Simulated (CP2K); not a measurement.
## Inner-shell spectrum of 1,2-dichloroethane

Where do the core excitations of 1,2-dichloroethane lie (C K and Cl L₂,₃ edges), and which settings decide that?

Method: linear-response TDDFT with core-valence separation, all-electron GAPW, in CP2K 2026.2.

## (1) The structure

Bond lengths: Cl1–C2 1.781 Å, C2–C3 1.520 Å, C3–Cl4 1.781 Å, C2–H5 1.094 Å, C2–H6 1.094 Å, C3–H7 1.094 Å, C3–H8 1.094 Å. Angles: Cl1–C2–C3 112.1°, Cl1–C2–H5 108.1°, Cl1–C2–H6 106.8°, C3–C2–H5 111.7°, C3–C2–H6 109.9°, H5–C2–H6 108.1°, C2–C3–Cl4 112.1°, C2–C3–H7 111.6°, C2–C3–H8 109.9°, Cl4–C3–H7 108.1°, Cl4–C3–H8 106.8°, H7–C3–H8 108.1°.

## (2) Relaxing the start structure

The start structure is a rough guess, built from the bonding pattern.

Contents of run.inp:

```
&GLOBAL
  PROJECT mol
  RUN_TYPE GEO_OPT
  PRINT_LEVEL LOW
  PREFERRED_DIAG_LIBRARY SCALAPACK
&END GLOBAL
&MOTION
  &GEO_OPT
    OPTIMIZER BFGS
    MAX_ITER 60
    MAX_FORCE 6.0E-4
    MAX_DR 6.0E-3
    RMS_DR 3.0E-3
  &END GEO_OPT
&END MOTION
&FORCE_EVAL
  &DFT
    BASIS_SET_FILE_NAME BASIS_MOLOPT_UZH
    POTENTIAL_FILE_NAME POTENTIAL_UZH
    CHARGE 0
    &MGRID
      CUTOFF 320
      REL_CUTOFF 40
    &END MGRID
    &SCF
      EPS_SCF 1.0E-6
      MAX_SCF 60
    &END SCF
    &XC
      &XC_FUNCTIONAL PBE
      &END XC_FUNCTIONAL
    &END XC
  &END DFT
  &SUBSYS
    &CELL
      ABC 11 11 11
      PERIODIC XYZ
    &END CELL
    &TOPOLOGY
      &CENTER_COORDINATES
      &END CENTER_COORDINATES
    &END TOPOLOGY
    &COORD
      Cl    1.774000    0.668200   -0.926400
      C     0.704500   -0.278800    0.138000
      C    -0.763500    0.043100   -0.091800
      Cl   -1.187100    1.680600    0.466900
      H     1.002100   -0.089100    1.173900
      H     0.892900   -1.333800   -0.082200
      H    -1.033100   -0.035100   -1.149600
      H    -1.389900   -0.655100    0.471300
    &END COORD
    &KIND Cl
      BASIS_SET TZV2P-MOLOPT-PBE-GTH-q7
      POTENTIAL GTH-PBE-q7
    &END KIND
    &KIND C
      BASIS_SET TZV2P-MOLOPT-PBE-GTH-q4
      POTENTIAL GTH-PBE-q4
    &END KIND
    &KIND H
      BASIS_SET TZV2P-MOLOPT-PBE-GTH-q1
      POTENTIAL GTH-PBE-q1
    &END KIND
  &END SUBSYS
&END FORCE_EVAL
```

Command:

```
$ OMP_NUM_THREADS=2 cp2k.psmp -i run.inp -o run.out
```

Numbers of over 12 decimals in the logs are rounded to 6 here.

What it wrote:

```text
 [... set-up and first SCF ...]
    14 DIIS/Diag.  0.21E-06    0.6     0.00000021       -43.7237538687 -1.80E-12
  *** SCF run converged in    14 steps ***
  Electronic density on regular grids:        -26.0000000001       -0.0000000001
  Core density on regular grids:               25.9999999979       -0.0000000021
  Total charge density on r-space grids:       -0.0000000022
  Total charge density g-space grids:          -0.0000000022
  Overlap energy of the core charge distribution:               1.16282e-06
[...]
Total charge density on r-space grids:       -0.0000000021
  Total charge density g-space grids:          -0.0000000021
  Overlap energy of the core charge distribution:               1.08403e-06
  Self energy of the core charge distribution:                -99.691999
  Core Hamiltonian energy:                                     25.714693
  Hartree energy:                                              40.967793
  Exchange-correlation energy:                                -10.714595
  Total energy:                                               -43.724106
 ENERGY| Total FORCE_EVAL ( QS ) energy [hartree]            -43.724106
```

Wall time 41 s (2 threads of Arm Neoverse V2, shared host); peak memory 0.72 GiB; 68 s of CPU time.

The optimisation converged. Bond lengths (Å): Cl1–C2 1.799, C2–C3 1.513, C3–Cl4 1.799, C–H 1.095 to 1.098.

## (3) C K edge, PBEh(45%), aug-pc-1

One atom of each bonding pattern is excited: C2 (bonded to C, Cl and 2 H), counted 2 times.

Contents of run.inp:

```
&GLOBAL
  PROJECT mol
  RUN_TYPE ENERGY
  PRINT_LEVEL LOW
  PREFERRED_DIAG_LIBRARY SCALAPACK
&END GLOBAL
&FORCE_EVAL
  &DFT
    BASIS_SET_FILE_NAME EMSL_BASIS_SETS
    POTENTIAL_FILE_NAME POTENTIAL
    AUTO_BASIS RI_XAS MEDIUM
    CHARGE 0
    &MGRID
      CUTOFF 300
      REL_CUTOFF 50
      NGRIDS 5
    &END MGRID
    &QS
      METHOD GAPW
    &END QS
    &POISSON
      PERIODIC NONE
      PSOLVER WAVELET
    &END POISSON
    &SCF
      SCF_GUESS ATOMIC
      EPS_SCF 1.0E-07
      MAX_SCF 60
    &END SCF
    &XC
      &XC_FUNCTIONAL
        &HYB_GGA_XC_PBEH
          _BETA 0.45
        &END HYB_GGA_XC_PBEH
      &END XC_FUNCTIONAL
      &HF
        FRACTION 0.45
        &MEMORY
          MAX_MEMORY 3000
        &END MEMORY
      &END HF
    &END XC
    &XAS_TDP
      &DONOR_STATES
        DEFINE_EXCITED BY_INDEX
        ATOM_LIST 2
        STATE_TYPES 1s
        N_SEARCH 12
        LOCALIZE
      &END DONOR_STATES
      TAMM_DANCOFF T
      N_EXCITED 30
      GRID C 150 200
      &KERNEL
        RI_REGION 3
        &XC_FUNCTIONAL
          &HYB_GGA_XC_PBEH
            _BETA 0.45
          &END HYB_GGA_XC_PBEH
        &END XC_FUNCTIONAL
        &EXACT_EXCHANGE
          FRACTION 0.45
        &END EXACT_EXCHANGE
      &END KERNEL
    &END XAS_TDP
    &LOCALIZE
    &END LOCALIZE
  &END DFT
  &SUBSYS
    &CELL
      ABC 12 12 12
      PERIODIC NONE
    &END CELL
    &TOPOLOGY
      &CENTER_COORDINATES
      &END CENTER_COORDINATES
    &END TOPOLOGY
    &COORD
      Cl    1.792918    0.669526   -0.927863
      C     0.700277   -0.283209    0.136797
      C    -0.761039    0.037763   -0.088797
      Cl   -1.203099    1.690889    0.465751
      H     1.000524   -0.080623    1.170581
      H     0.879303   -1.342321   -0.092836
      H    -1.027971   -0.027957   -1.149129
      H    -1.380914   -0.664068    0.485496
    &END COORD
    &KIND Cl
      BASIS_SET aug-pc-1
      POTENTIAL ALL
    &END KIND
    &KIND C
      BASIS_SET aug-pc-1
      POTENTIAL ALL
    &END KIND
    &KIND H
      BASIS_SET aug-pc-1
      POTENTIAL ALL
    &END KIND
  &END SUBSYS
&END FORCE_EVAL
```

What it wrote:

```text
[banner, memory and clock lines left out]
 [... set-up lines ...]
 [... banner ...]
 TOTAL NUMBERS AND MAXIMUM NUMBERS
  Total number of            - Atomic kinds:                                   3
                             - Atoms:                                          8
                             - Shell sets:                                    52
                             - Shells:                                        60
                             - Primitive Cartesian functions:                104
                             - Cartesian basis functions:                    144
                             - Spherical basis functions:                    136
  Maximum angular momentum of the orbital basis functions:                     2
 SCF PARAMETERS         Density guess:                                    ATOMIC
                        max_scf:                                              60
                        max_scf_history:                                       0
                        max_diis:                                              4
                        eps_scf:                                        1.00E-07
                        eps_scf_history:                                0.00E+00
                        eps_diis:                                       1.00E-01
                        eps_eigval:                                     1.00E-05
                        level_shift [a.u.]:                             0.000000
                        Mixing method:                           DIRECT_P_MIXING
                        No outer SCF
 Extrapolation method: initial_guess
 Number of electrons:                                                         50
 Number of occupied orbitals:                                                 25
 Number of molecular orbitals:                                                25
 Number of orbital functions:                                                136
 Number of independent orbital functions:                                    136
 SCF WAVEFUNCTION OPTIMIZATION
  Step     Update method      Time    Convergence         Total energy    Change
     1 P_Mix/Diag. 0.40E+00    6.4     0.58313379      -999.4018108314 -9.99E+02
     2 P_Mix/Diag. 0.40E+00    1.6     0.34294288      -999.0008080216  4.01E-01
     3 P_Mix/Diag. 0.40E+00    1.6     0.20669395      -998.8308186537  1.70E-01
     4 P_Mix/Diag. 0.40E+00    1.5     0.12397366      -998.7552026171  7.56E-02
     5 P_Mix/Diag. 0.40E+00    1.5     0.07358170      -998.7196235379  3.56E-02
     6 DIIS/Diag.  0.35E-02    1.5     0.03996123      -998.7019120540  1.77E-02
     7 DIIS/Diag.  0.25E-03    1.6     0.00020182      -998.6807688717  2.11E-02
     8 DIIS/Diag.  0.20E-03    1.6     0.00101310      -998.6807691066 -2.35E-07
     9 DIIS/Diag.  0.30E-03    1.6     0.00038207      -998.6807691927 -8.62E-08
    10 DIIS/Diag.  0.93E-05    1.6     0.00000793      -998.6807693739 -1.81E-07
    11 DIIS/Diag.  0.28E-05    1.6     0.00000175      -998.6807693742 -2.93E-10
    12 DIIS/Diag.  0.16E-05    1.6     0.00000097      -998.6807693742 -1.28E-11
    13 DIIS/Diag.  0.44E-06    1.6     0.00000025      -998.6807693742 -2.50E-12
    14 DIIS/Diag.  0.16E-06    1.6     0.00000010      -998.6807693742 -1.93E-12
    15 DIIS/Diag.  0.36E-07    1.5     0.00000001      -998.6807693742  9.09E-13
  *** SCF run converged in    15 steps ***
  Electronic density on regular grids:        -31.9409396572       18.0590603428
  Core density on regular grids:               50.0000000000       -0.0000000000
  Hard and soft densities (Lebedev):         -172.5559953440     -154.4969359101
  Total Rho_soft + Rho1_hard - Rho1_soft      -49.9999990911
  Total charge density (r-space):               0.0000009089
  Total Rho_soft + Rho0_soft (g-space):        -0.0000001519
  Overlap energy of the core charge distribution:               3.03849e-06
  Self energy of the core charge distribution:               -461.552242
  Core Hamiltonian energy:                                   -544.086156
  Hartree energy:                                             131.678734
  Exchange-correlation energy:                                 -9.552063
  Hartree-Fock Exchange energy:                               -30.079628
  GAPW| Exc from hard and soft atomic rho1:                   -28.874549
  GAPW| local Eh = 1 center integrals:                        -56.214868
  Total energy:                                              -998.680769
  !===========================================================================!
  !                              XAS TDP                                      !
  !    Starting TDDFPT driven X-rays absorption spectroscopy calculations     !
  !===========================================================================!
  # Create and initialize the XAS_TDP environment
 LOCALIZE| The spread relative to a set of orbitals is computed
 LOCALIZE| Orbitals to be localized: Those with index between          1 and       12
 LOCALIZE| Spread defined by the Berry phase operator
 LOCALIZE| Optimal unitary transformation generated by Jacobi algorithm
  XAS_TDP| Reference calculation: Restricted Closed-Shell Kohn-Sham
  XAS_TDP| Tamm-Dancoff Approximation (TDA): On
  XAS_TDP| Transition Dipole Representation: VELOCITY
  XAS_TDP| EPS_PGF_XAS: 1.0E-05 (= EPS_PGF_ORB)
  XAS_TDP| EPS_FILTER: 1.0E-10
  XAS_TDP| Radial Grid(s) Info: Kind,  na,  nr
                                   C, 150, 200
  XAS_TDP| RI Region's Radius:  3.00 Ang
  XAS_TDP| XC Kernel Functional(s) used for the kernel:
 [... set-up lines ...]
  XAS_TDP| Exact Exchange Kernel: Yes
  EXACT_EXCHANGE| Scale: 0.450
  EXACT_EXCHANGE| Potential : Coulomb
  EXACT_EXCHANGE| EPS_SCREENING: 1.0E-08
  XAS_TDP| Overlap matrix occupation:  1.00
  # Localizing core orbitals for better identification
    Spread Functional     sum_in -w_i ln(|z_in|^2)    sum_in w_i(1-|z_in|^2)
                          sum_in w_i(1-|z_in|^2)/n
    Initial Spread (Berry) :                 8.3215226775        7.9906867610
                                             0.6658905634
    Localization by iterative Jacobi rotation
    Localization  for spin   1 converged in   2040 iterations
    Spread Functional     sum_in -w_i ln(|z_in|^2)    sum_in w_i(1-|z_in|^2)
                          sum_in w_i(1-|z_in|^2)/n
    Total Spread (Berry) :                   1.5688473208        1.5656710175
                                             0.1304725848
  # Diagonalize localized MOs wrt the KS matrix in the subspace of each excited
    atom for better donor state identification.
  # Assign the relevant subset of the   12  lowest energy MOs to excited atoms
                    Associated    Associated        Distance to   MO spread (Ang^2)
  Spin  MO index    atom index     atom kind    MO center (Ang)   -w_i ln(|z_ij|^2)
     1         3             2             C          4.658E-05           2.771E-02
  # Integrating the xc kernel on the atomic grids ...
      Excited atom, natoms in RI_REGION:
                 2                    8
  # Computing the RI 3-center Coulomb integrals ...
  # Computing the RI 3-center Exchange integrals for batch    1(/   1) of 1 atoms of kind: C
  # Start of calculations for donor state of type 1s for atom   2 of kind C
    The following localized MO(s) have been associated with the donor state(s)
    based on the overlap with the components of a minimal STO basis:
                                             Spin   MO index     overlap(sum)
                                                1          3          0.99477
    The next best overlap for spin 1 is 0.00000 for MO with index    1
    Mulliken population analysis retricted to the associated MO(s) yields:
                                                  Spin  MO index     charge
                                                     1         3      0.995
    Calculations done:
    First singlet XAS excitation energy (eV):                283.311116
  !===========================================================================!
  !     End of TDDFPT driven X-rays absorption spectroscopy calculations      !
  !===========================================================================!
 ENERGY| Total FORCE_EVAL ( QS ) energy [hartree]           -998.680769
```

Elapsed: 34 s, on 2 threads; peak memory 1.4 GiB; 58 s of CPU time.

136 basis functions. The leading line of an atom is its first one with 35 % of the strongest within 2.5 eV of its lowest line over the strength cut. The first lines with a strength over 0.0015, states within 0.01 eV together:

```tsv
atom	energy (eV)	states	strength, one atom
C2 (bonded to C, Cl and 2 H), 2 alike	283.31	1	0.0610
	285.34	1	0.0150
	285.89	1	0.0180
	286.22	1	0.0090
	286.98	1	0.0016
	287.63	1	0.0133
	287.99	1	0.0053
```

On this uncorrected scale the thresholds (GW2X ionisation energy less its shift, from the run below) lie at C2 287.9 eV; lines above them are discretised continuum.

Broadened with Gaussians of full width 0.5 eV, alike atoms added (oscillator strength per eV; rows of zeros left out):

```tsv
E (eV)	sum
282.75	0.007
283.00	0.079
283.25	0.219
283.50	0.154
283.75	0.027
284.00	0.001
284.75	0.001
285.00	0.015
285.25	0.052
285.50	0.056
285.75	0.067
286.00	0.079
286.25	0.049
286.50	0.017
286.75	0.008
287.00	0.009
287.25	0.014
287.50	0.044
287.75	0.058
288.00	0.066
288.25	0.085
288.50	0.064
288.75	0.031
289.00	0.023
289.25	0.024
289.50	0.018
289.75	0.028
290.00	0.034
290.25	0.020
290.50	0.006
290.75	0.006
291.00	0.019
291.25	0.032
291.50	0.027
291.75	0.027
292.00	0.030
292.25	0.016
292.50	0.004
```

## (4) GW2X correction, C K edge

Changed: GW2X switched on. The orbitals of the earlier run with this functional and basis are copied in, so most of the SCF is skipped.

Changes to run.inp since step 3:

```diff
@@ -25,3 +25,3 @@
     &SCF
-      SCF_GUESS ATOMIC
+      SCF_GUESS RESTART
       EPS_SCF 1.0E-07
@@ -64,2 +64,4 @@
       &END KERNEL
+      &GW2X
+      &END GW2X
     &END XAS_TDP
```

What it wrote:

```text
 [... SCF ...]
 Total energy:                                              -998.680769
 [...]
  # Start of calculations for donor state of type 1s for atom   2 of kind C
    The following localized MO(s) have been associated with the donor state(s)
    based on the overlap with the components of a minimal STO basis:
                                             Spin   MO index     overlap(sum)
                                                1          3          0.99477
    The next best overlap for spin 1 is 0.00000 for MO with index    1
    Mulliken population analysis retricted to the associated MO(s) yields:
                                                  Spin  MO index     charge
                                                     1         3      0.995
    - GW2X correction for donor MO with spin  1 and MO index    3:
                             iteration                convergence (eV)
                                     1                       11.778923
                                     2                        1.638722
                                     3                        0.014754
                                     4                        0.000001
      Final GW2X shift for this donor MO (eV):   5.606672
    Calculations done:
    First singlet XAS excitation energy (eV):                288.917788
    Ionization potentials for XPS (GW2X):                    293.499610
  !===========================================================================!
  !     End of TDDFPT driven X-rays absorption spectroscopy calculations      !
  !===========================================================================!
 ENERGY| Total FORCE_EVAL ( QS ) energy [hartree]           -997.018149
```

Wall time 13 s (2 threads); peak memory 1.4 GiB; 22 s of CPU time.

The closing ENERGY line (-997.018 Ha) differs from the SCF total energy (-998.681 Ha); it is printed after the GW2X step and isn't used here.

Against PBEh(45%) in aug-pc-1, the leading line moves by +5.61 eV, to 288.92 eV.

```tsv
atom	GW2X shift (eV)	core ionisation energy (eV)	leading line (eV)	term value (eV)
C2	5.61	293.50	288.92	4.58
```

## (5) Cl L₂,₃ edge, PBEh(45%), aug-pc-1

One atom of each bonding pattern is excited: Cl1 (bonded to C), counted 2 times.

Changes to run.inp since step 4:

```diff
@@ -25,3 +25,3 @@
     &SCF
-      SCF_GUESS RESTART
+      SCF_GUESS ATOMIC
       EPS_SCF 1.0E-07
@@ -29,2 +29,7 @@
     &END SCF
+    &RELATIVISTIC
+      METHOD ZORA
+      ZORA_TYPE MP
+      TRANSFORMATION ATOM
+    &END RELATIVISTIC
     &XC
@@ -45,4 +50,4 @@
         DEFINE_EXCITED BY_INDEX
-        ATOM_LIST 2
-        STATE_TYPES 1s
+        ATOM_LIST 1
+        STATE_TYPES 2p
         N_SEARCH 12
@@ -51,4 +56,7 @@
       TAMM_DANCOFF T
-      N_EXCITED 30
-      GRID C 150 200
+      N_EXCITED 16
+      EXCITATIONS RCS_SINGLET
+      EXCITATIONS RCS_TRIPLET
+      SOC
+      GRID Cl 150 200
       &KERNEL
@@ -64,4 +72,2 @@
       &END KERNEL
-      &GW2X
-      &END GW2X
     &END XAS_TDP
```

What it wrote:

```text
 [... SCF ...]
 Total energy:                                             -1002.768543
 [...]
  # Start of calculations for donor state of type 2p for atom   1 of kind Cl
    The following localized MO(s) have been associated with the donor state(s)
    based on the overlap with the components of a minimal STO basis:
                                             Spin   MO index     overlap(sum)
                                                1          7          1.72324
[...]
1        11      1.000
    Calculations done:
    First singlet XAS excitation energy (eV):                199.366428
    First triplet XAS excitation energy (eV):                199.127460
    First SOC XAS excitation energy (eV):                    198.605087
  !===========================================================================!
  !     End of TDDFPT driven X-rays absorption spectroscopy calculations      !
  !===========================================================================!
 ENERGY| Total FORCE_EVAL ( QS ) energy [hartree]          -1002.768543
```

The job ended after 38 s (2 threads; peak memory 1.3 GiB; 62 s of CPU time).

136 basis functions. The leading line of an atom is its first one with 35 % of the strongest within 2.5 eV of its lowest line over the strength cut. The first lines with a strength over 0.0003, states within 0.01 eV together:

```tsv
atom	energy (eV)	states	strength, one atom
Cl1 (bonded to C), 2 alike	198.76	2	0.0064
	200.27	2	0.0042
	201.20	2	0.0009
	201.32	3	0.0005
	201.35	1	0.0011
	202.85	3	0.0014
	203.97	1	0.0007
```

Broadened with Gaussians of full width 0.5 eV, alike atoms added (oscillator strength per eV; rows of zeros left out):

```tsv
E (eV)	sum
198.25	0.001
198.50	0.012
198.75	0.024
199.00	0.012
199.25	0.002
199.75	0.001
200.00	0.007
200.25	0.016
200.50	0.009
200.75	0.002
201.00	0.004
201.25	0.009
201.50	0.006
201.75	0.002
202.00	0.003
202.25	0.004
202.50	0.003
202.75	0.005
203.00	0.006
203.25	0.005
203.50	0.006
203.75	0.009
204.00	0.009
204.25	0.008
204.50	0.007
204.75	0.005
205.00	0.004
205.25	0.005
205.50	0.006
205.75	0.005
206.00	0.004
```

(Continued in part 2 of 2.)

[Banner, clock and machine lines of the logs are left out without a mark of their own.]

[Logs are printed without paths, hosts, clocks, repeated set-up lines and the standing remarks that a program may print on its own settings, such as how far it seeks lower states.]

[Hosts, paths, dates, database ids (printed as entryN), source tags and the programs' standing remarks are cut or masked in the printed files.]
